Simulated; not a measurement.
## AgC (built on the sites of a database entry of TlC): phonons up a ladder of methods

Aim: how much do the phonons of AgC (built on the sites of a database entry of TlC) hang on the functional and the potentials, and what does each cost?

Method: DFT PBEsol, scalar-relativistic, plane waves, PAW, in the first sound run; inputs show where later runs differ.

The structure was built from a prototype and need not be the compound's stable phase.

### 1. The structure

It takes space group P4mm (No. 99, tetragonal). The conventional cell has a = 3.414 Å, b = 3.414 Å, c = 3.235 Å, α = 90.00°, β = 90.00°, γ = 90.00°. Nearest to Ag lie 4 C at 2.42 Å. C has 4 Ag at 2.42 Å nearest. Farther neighbours are not listed.

### 2. Rough relaxation

A rough relaxation comes first, because large forces or stress need no tight tolerances yet.

Contents of input.yaml:

```yaml
crystal:
  lattice:
    - [3.41423, 0.0, 0.0]
    - [0.0, 3.41423, 0.0]
    - [0.0, 0.0, 3.23463]
  atoms:
    - { symbol: Ag, position: [0.0, 0.0, 0.127415] }
    - { symbol: C, position: [0.5, 0.5, 0.162585] }
kpoints:
  mp_grid: { grid: [6, 6, 6] }
hamiltonian:
  xc: pbesol
scf:
  occupations: { method: gaussian, width: 0.1 }
output:
  forces: true
  stress: true
  eigenvalues: true
relax:
  adjacent_minimum: "off"
  f_tol: 0.05
  max_steps: 80
  cell: { stress_tol: 0.5 }
```

Launch:

```
$ dft run input.yaml --threads 8 --pin off --max-ram 14336MiB --backend cpu --events-out ev --progress --plain --runs-dir out
```

Numbers of over 12 decimals in the logs are rounded to 6 here.

Output:

```text
The last accepted step is kept in <dir> (removed where the run ends without a failure and the disk answers)
Engine: dft, aarch64-unknown-linux-gnu
Pseudopotentials: kind: paw
Pseudopotential: Ag, paw, valence charge 19, recommended cutoff 420 eV (normal), Ag.paw
Pseudopotential: C, paw, valence charge 4, recommended cutoff 420 eV (normal), C.paw
Functional definition: PBEsol
  exchange = pbesol_x
[...]
--- Relaxed structure (9 steps of the walk, 9 accepted, 1 SCFs on fresh bases) ---
  F+E_penalty+E_count = -7764.44848351 eV   max|allowed force component| = 1.287e-3 eV/Å   (the final SCF, on the basis selected at the relaxed cell)
  cell:  # Å, volume = 25.0395 Å³
    - [3.098659, 0, -1.5481976677450589e-16]
    - [0, 3.098659, 0]
    - [-1.4667572547889863e-16, 0, 2.607825]
  atoms:
    - { symbol: Ag, position: [3.157882526019034e-18, 0, 0.144571] }
    - { symbol: C, position: [0.5, 0.5, 0.145429] }
[key lines of the parts left out:]
SCF converged after 6 iterations
Free energy (F): -7764.448484 eV
Fermi energy:    14.331678 eV
P = ⅓ Tr σ = -0.1640 GPa (-1.640 kbar)
```

The job ended after 6.9 s (8 threads of Arm Neoverse N1, shared host; peak memory 0.37 GiB; 42 s of CPU time).

The steps of the relaxation:

```csv
step,energy less that of the first step (eV),largest force component (eV/Å),pressure (GPa),volume (Å³)
1,0.0000,0.0016,-19.28,37.71
2,-0.5575,0.0338,-16.01,33.05
3,-0.9120,0.0816,-6.75,28.57
4,-0.9856,0.0505,1.23,26.15
5,-1.0255,0.0497,1.33,25.25
6,-1.0344,0.0452,1.99,24.59
7,-1.0419,0.0083,-0.06,25.15
8,-1.0437,0.0026,-0.05,25.00
9,-1.0441,0.0013,0.01,25.04
10*,-1.0402,0.0013,-0.16,25.04
```

Relaxation steps marked * repeat the geometry before them on a plane-wave basis chosen anew for their cell, so energy and pressure can jump there.

The run keeps the 8 symmetry operations that it works with, so distortions that break them were not tested.

```csv
cell as run,before,after,change
a (Å),3.414,3.099,-9.2 %
b (Å),3.414,3.099,-9.2 %
c (Å),3.235,2.608,-19.4 %
volume (Å³/atom),18.85,12.52,-33.6 %
```

The atoms that moved most (Å, as changes of fractional coordinates times the final cell):

```csv
atom,dx,dy,dz,length
Ag1,0.000,0.000,0.045,0.045
C2,0.000,0.000,-0.045,0.045
```

Final coordinates:

```
Ag C
1.0
     3.09866    0.00000    0.00000
     0.00000    3.09866    0.00000
     0.00000    0.00000    2.60782
Ag C
1 1
Direct
  0.00000 0.00000 0.14457
  0.50000 0.50000 0.14543
```

Numbers from this step:

```yaml
pressure: -0.1640 GPa
volume_per_atom: 12.52 Å³
gap_on_the_k_mesh: 0 eV
```

In this step the volume went from 18.85 to 12.52 Å³/atom.

### 3. Bringing the structure to rest

Harmonic phonons are second derivatives at a point where the forces vanish, and they are wanted at zero stress, so atoms and cell are relaxed first.

Contents of input.yaml:

```yaml
crystal:
  lattice:
    - [3.098659148, 0.0, 0.0]
    - [0.0, 3.098659148, 0.0]
    - [0.0, 0.0, 2.6078246208]
  atoms:
    - { symbol: Ag, position: [0.0, 0.0, 0.1445709928] }
    - { symbol: C, position: [0.5, 0.5, 0.1454290072] }
kpoints:
  mp_grid: { grid: [14, 14, 16] }
hamiltonian:
  xc: pbesol
scf:
  occupations: { method: gaussian, width: 0.1 }
output:
  forces: true
  stress: true
  eigenvalues: true
  write_density: true
  write_potential: true
  elf: true
  volumetric_format: npy
relax:
  adjacent_minimum: "off"
  f_tol: 0.005
  max_steps: 80
  cell: { stress_tol: 0.05 }
```

Output:

```text
[...]
Crystal: 2 atoms, lattice volume = 25.040 Å³
Basis set: ecut = 420 eV, 505 PW (Γ), exchange–correlation on 48×48×36 points (8 copies of the dense FFT grid, shifted against one another)
Bands: 16, of which v1, the nominal top of the filled ones, is band 12 counted from 1 (11 counted from 0)
Symmetry: 8 space group operations
[...]
k-points: 324 of 3136 (time reversal used)
[...]
SCF iter   1: F=—  HF=-7764.430579 eV  |F-HF|=—  |Δ(HF+E_count)|=         —  Δρ=9.62e-3  dr2=2.04e-2  ethr=1.77e-3  ⟨swp⟩=4.5  Hψ=22568  notcnv=0
[...]
SCF iter   6: F=-7764.425833 eV  HF=-7764.425833 eV  |F-HF|=1.82e-11  |Δ(HF+E_count)|=   2.44e-9  Δρ=5.64e-7  dr2=5.16e-11  ethr=8.80e-11  ⟨swp⟩=4.9  Hψ=26615  notcnv=0
the search or the solves at the SCF's close seem to have found levels that the self-consistency loop had missed (the run counts 1). By its estimate they hold under 1e-12 electrons; where the run keeps them, the occupations were computed again with them
SCF 1 converged in 6 iterations: F = -7764.425833 eV  dr2 = 5.16e-11
[...]
relax step   1: F+E_penalty+E_count = -7764.42583314 eV  Δ(F+E_penalty+E_count) = +0.000e0 eV  max|allowed force component| = 2.235e-3 eV/Å  Δτ_max = 0.0000 Å  P = +0.446 GPa  Ω = 25.040 Å³  (6 SCF iters, dr2 threshold 1.00e-7 eV, accepted)
Crystal: 2 atoms, lattice volume = 25.328 Å³
[...]
SCF iter   6: F=-7764.430880 eV  HF=-7764.430880 eV  |F-HF|=1.46e-11  |Δ(HF+E_count)|=  5.28e-11  Δρ=3.70e-7  dr2=2.34e-11  ethr=1.31e-12  ⟨swp⟩=4.0  Hψ=23653  notcnv=0
SCF 2 converged in 6 iterations: F = -7764.430880 eV  dr2 = 2.34e-11
relax step   2: F+E_penalty+E_count = -7764.43087985 eV  Δ(F+E_penalty+E_count) = -5.047e-3 eV  max|allowed force component| = 1.494e-3 eV/Å  Δτ_max = 0.0003 Å  P = -0.556 GPa  Ω = 25.328 Å³  energy of the carried Pulay correction = -3.070e-4 eV  (6 SCF iters, dr2 threshold 2.00e-7 eV, accepted)
Crystal: 2 atoms, lattice volume = 25.155 Å³
Basis set: ecut = 420 eV, 521 PW (Γ), exchange–correlation on 48×48×36 points (8 copies of the dense FFT grid, shifted against one another)
[...]
SCF iter   6: F=-7764.431811 eV  HF=-7764.431811 eV  |F-HF|=6.00e-11  |Δ(HF+E_count)|=   2.54e-9  Δρ=1.19e-6  dr2=1.13e-10  ethr=8.16e-11  ⟨swp⟩=4.5  Hψ=25537  notcnv=0
SCF 3 converged in 6 iterations: F = -7764.431811 eV  dr2 = 1.13e-10
relax step   3: F+E_penalty+E_count = -7764.43181127 eV  Δ(F+E_penalty+E_count) = -9.314e-4 eV  max|allowed force component| = 7.784e-4 eV/Å  Δτ_max = 0.0003 Å  P = +1.138 GPa  Ω = 25.155 Å³  energy of the carried Pulay correction = -1.222e-5 eV  (6 SCF iters, dr2 threshold 2.00e-7 eV, accepted)
[...]
relax step   4: F+E_penalty+E_count = -7764.43228400 eV  Δ(F+E_penalty+E_count) = -4.727e-4 eV  max|allowed force component| = 7.167e-4 eV/Å  Δτ_max = 0.0000 Å  P = +0.049 GPa  Ω = 25.323 Å³  energy of the carried Pulay correction = -2.444e-4 eV  (6 SCF iters, dr2 threshold 2.00e-7 eV, accepted)
[...]
relax step   5: F+E_penalty+E_count = -7764.43227274 eV  Δ(F+E_penalty+E_count) = +1.126e-5 eV  max|allowed force component| = 3.823e-5 eV/Å  Δτ_max = 0.0004 Å  P = -0.000 GPa  Ω = 25.338 Å³  energy of the carried Pulay correction = -2.607e-4 eV  (6 SCF iters, accepted)
[...]
relax step   6: F+E_penalty+E_count = -7764.43265118 eV  Δ(F+E_penalty+E_count) = -3.784e-4 eV  max|allowed force component| = 3.798e-5 eV/Å  Δτ_max = 0.0000 Å  P = +0.025 GPa  Ω = 25.338 Å³  stress off target by 7.42e-2 GPa  SCF on the basis re-selected at this cell (its energy is not comparable with the rows above)  (6 SCF iters)
[...]
relax step   7: F+E_penalty+E_count = -7764.43264286 eV  Δ(F+E_penalty+E_count) = +8.324e-6 eV  max|allowed force component| = 6.157e-6 eV/Å  Δτ_max = 0.0000 Å  P = +0.001 GPa  Ω = 25.348 Å³  energy of the carried Pulay correction = -1.201e-5 eV  (6 SCF iters, accepted)
[...]
SCF iter   7: F=-7764.432655 eV  HF=-7764.432655 eV  |F-HF|=0.00e0  |Δ(HF+E_count)|=    0.00e0  Δρ=1.69e-9  dr2=3.39e-16  ethr=1.00e-12  ⟨swp⟩=1.8  Hψ=12397  notcnv=0
SCF 8 converged in 7 iterations: F = -7764.432655 eV  dr2 = 3.39e-16
relax step   8: F+E_penalty+E_count = -7764.43265505 eV  Δ(F+E_penalty+E_count) = -1.219e-5 eV  max|allowed force component| = 6.215e-6 eV/Å  Δτ_max = 0.0000 Å  P = +0.001 GPa  Ω = 25.348 Å³  stress off target by 7.72e-3 GPa  SCF on the basis re-selected at this cell (its energy is not comparable with the rows above)  (7 SCF iters)
[...]
SCF converged after 7 iterations
Free energy (F): -7764.432655 eV
[...]
Internal energy: -7764.425993 eV  (E = F + TS)
E sigma→0 (E₀):  -7764.429324 eV
Entropy (-TS):   -0.006662 eV (-3.331 meV/atom)
Fermi energy:    14.135151 eV
[...]
--- Stress (GPa, compression-positive) ---
       -0.002639       0.000000       0.000000
        0.000000      -0.002639       0.000000
        0.000000       0.000000       0.007722
  P = ⅓ Tr σ = 0.0008 GPa (0.008 kbar)
--- Band table (eV; the first three rows and the last of 324) ---
  k-point 0: bands = [... 8 lower, 10.1758, 10.1758, 13.4226, 13.4226, 16.3543, 18.7589, 26.8410, 28.8706]
  k-point 1: bands = [... 8 lower, 10.1146, 10.1146, 13.4698, 13.4698, 16.0941, 18.8054, 26.8597, 29.0264]
  k-point 2: bands = [... 8 lower, 9.9480, 9.9480, 13.5979, 13.5979, 15.4117, 18.9299, 26.9163, 29.2373]
  k-point 323: bands = [... 8 lower, 10.7843, 11.8401, 11.8401, 12.0658, 13.3432, 20.0475, 23.5237, 24.4267]
--- Relaxed structure (6 steps of the walk, 6 accepted, 2 SCFs on fresh bases) ---
[...]
cell:  # Å, volume = 25.3484 Å³
    - [3.080499, 0, 1.3122003518557466e-17]
    - [0, 3.080499, 0]
    - [1.1043448864650135e-17, 0, 2.671215]
  atoms:
    - { symbol: Ag, position: [0, 0, 0.145001] }
    - { symbol: C, position: [0.5, 0.5, 0.144999] }
```

Run time: 24 s. Hardware: 8 threads; peak memory 0.52 GiB.

Relaxation path:

```csv
step,energy less that of the first step (eV),largest force component (eV/Å),pressure (GPa),volume (Å³)
1,0.0000,0.0022,0.45,25.04
2,-0.0050,0.0015,-0.56,25.33
3,-0.0060,0.0008,1.14,25.15
4,-0.0065,0.0007,0.05,25.32
5,-0.0064,0.0000,0.00,25.34
6*,-0.0068,0.0000,0.03,25.34
7,-0.0068,0.0000,0.00,25.35
8*,-0.0068,0.0000,0.00,25.35
```

Relaxation steps marked * repeat the geometry before them on a plane-wave basis chosen anew for their cell, so energy and pressure can jump there.

The run keeps the 8 symmetry operations that it works with, so distortions that break them were not tested.

```csv
cell as run,before,after,change
a (Å),3.099,3.080,-0.6 %
b (Å),3.099,3.080,-0.6 %
c (Å),2.608,2.671,+2.4 %
volume (Å³/atom),12.52,12.67,+1.2 %
```

Final coordinates:

```xyz
2
Lattice="3.0805 0.0000 0.0000 0.0000 3.0805 0.0000 0.0000 0.0000 2.6712" Properties=species:S:1:pos:R:3 pbc="T T T"
Ag    0.0000    0.0000    0.3873
C     1.5402    1.5402    0.3873
```

This step gave:

| Quantity | Value |
| --- | --- |
| pressure | 8.15e-4 GPa |
| volume per atom | 12.67 Å³ |

Valence density in the ab plane at fractional z = 0.145, with atoms of Ag and C within 0.2 Å of it. It is the smooth field of the valence electrons, not physical close to the nuclei.

Ten even steps from '0' (0 e/Å³) to '9' (21 e/Å³):
```
8752000000000257
5531000000000135
2210000000000012
1000000000000000
0000000000000000
0000000000000000
0000000000000000
0000000000000000
0000000000000000
0000000000000000
0000000000000000
1000000000000000
2210000000000012
5531000000000135
8752000000000257
9852100000001258
```
Columns run along a (3.1 Å), rows up along b (3.1 Å). Atoms in or near the plane, at fractional coordinates: Ag at (0.00, 0.00), C at (0.50, 0.50).

Electrostatic potential energy in the ab plane at fractional z = 0.145, with atoms of Ag and C within 0.2 Å of it. With pseudopotentials it is smooth inside the atoms' cores, unlike the true potential.

Ten even steps from '0' (-58 eV) to '9' (15 eV):
```
3345689999986543
4445789999987544
5556899999998655
6678999989999876
8889998666899988
9999985323589999
9999963000369999
9999862000268999
9999963000369999
9999985323589999
8889998666899988
6678999989999876
5556899999998655
4445789999987544
3345689999986543
3345689999986543
```
Columns run along a (3.1 Å; values clipped at the 3rd and 97th percentile), rows up along b (3.1 Å). Atoms in or near the plane, at fractional coordinates: Ag at (0.00, 0.00), C at (0.50, 0.50).

ELF in the ab plane at fractional z = 0.145, with atoms of Ag and C within 0.2 Å of it. It is the smooth field of the valence electrons, not physical close to the nuclei.

Ten even steps from '0' (0.03) to '9' (0.87):
```
9876421111124678
8764322333223467
6643224666422346
4432257888752234
2222589999985222
1124799767997421
1136897313798631
1136896101698631
1136897313798631
1124799767997421
2222589999985222
4432257888752234
6643224666422346
8764322333223467
9876421111124678
9986421111124689
```
Columns run along a (3.1 Å), rows up along b (3.1 Å). Atoms in or near the plane, at fractional coordinates: Ag at (0.00, 0.00), C at (0.50, 0.50).

In this step the volume went from 12.52 to 12.67 Å³/atom.

### 4. Relaxing to small forces for the phonons

Phonons need a cell at rest on their own settings, so the relaxation is repeated with tight tolerances on forces and stress on the k mesh and occupations of the first response run.

Contents of input.yaml:

```yaml
crystal:
  lattice:
    - [3.0804985317, 0.0, 0.0]
    - [0.0, 3.0804985317, 0.0]
    - [0.0, 0.0, 2.6712151894]
  atoms:
    - { symbol: Ag, position: [0.0, 0.0, 0.145001423] }
    - { symbol: C, position: [0.5, 0.5, 0.144998577] }
kpoints:
  mp_grid: { grid: [16, 16, 16] }
hamiltonian:
  xc: pbesol
scf:
  occupations: { method: methfessel_paxton, width: 0.2 }
output:
  forces: true
  stress: true
  eigenvalues: true
relax:
  adjacent_minimum: "off"
  f_tol: 0.001
  max_steps: 60
  cell: { stress_tol: 0.01 }
```

Output:

```text
[...]
k-point 404: bands = [... 8 lower, 10.8216, 11.8822, 11.8822, 12.0750, 13.3647, 20.0748, 23.5887, 24.4622]
--- Relaxed structure (4 steps of the walk, 4 accepted, 1 SCFs on fresh bases) ---
[...]
cell:  # Å, volume = 25.3117 Å³
    - [3.082228, 0, 0.0]
    - [0, 3.082228, 0.0]
    - [0.0, 0.0, 2.664356]
  atoms:
    - { symbol: Ag, position: [0, 0, 0.145000] }
    - { symbol: C, position: [0.500000, 0.500000, 0.145000] }
[key lines of the parts left out:]
SCF converged after 5 iterations
Free energy (F): -7764.428071 eV
Fermi energy:    14.156222 eV
P = ⅓ Tr σ = -0.0004 GPa (-0.004 kbar)
```

Wall time 9.6 s (8 threads); peak memory 0.48 GiB.

The steps of the relaxation:

```csv
step,energy less that of the first step (eV),largest force component (eV/Å),pressure (GPa),volume (Å³)
1,0.0000,0.0000,-0.05,25.35
2,-0.0001,0.0000,0.05,25.32
3,-0.0001,0.0000,-0.04,25.32
4,-0.0001,0.0000,0.00,25.31
5*,-0.0001,0.0000,0.00,25.31
```

Relaxation steps marked * repeat the geometry before them on a plane-wave basis chosen anew for their cell, so energy and pressure can jump there.

The run keeps the 16 symmetry operations that it works with, so distortions that break them were not tested.

```csv
"conventional cell, symmetrised",before,after,change
a (Å),3.080,3.082,+0.1 %
b (Å),3.080,3.082,+0.1 %
c (Å),2.671,2.664,-0.3 %
volume (Å³/atom),12.67,12.66,-0.1 %
```

The relaxed structure:

```xyz
2
Lattice="3.0822 0.0000 0.0000 0.0000 3.0822 0.0000 0.0000 0.0000 2.6644" Properties=species:S:1:pos:R:3 pbc="T T T"
Ag    0.0000    0.0000    0.3863
C     1.5411    1.5411    0.3863
```

Numbers from this step:

```
pressure        : -4.41e-4 GPa
volume per atom : 12.66 Å³
```

The forces vanish by symmetry and the pressure is 0.000 GPa, within the tolerances set. The cell now holds 12.66 Å³/atom. Within 0.01 Å the structure now has space group P4/mmm, not the P4mm of the start.

(Part 1 of 3 ends here.)

[Logs are printed without paths, hosts, clocks, repeated set-up lines and the standing remarks that a program may print on its own settings, such as how far it seeks lower states.]

[Hosts, paths, dates, database ids (printed as entryN), source tags and the programs' standing remarks are cut or masked in the printed files.]
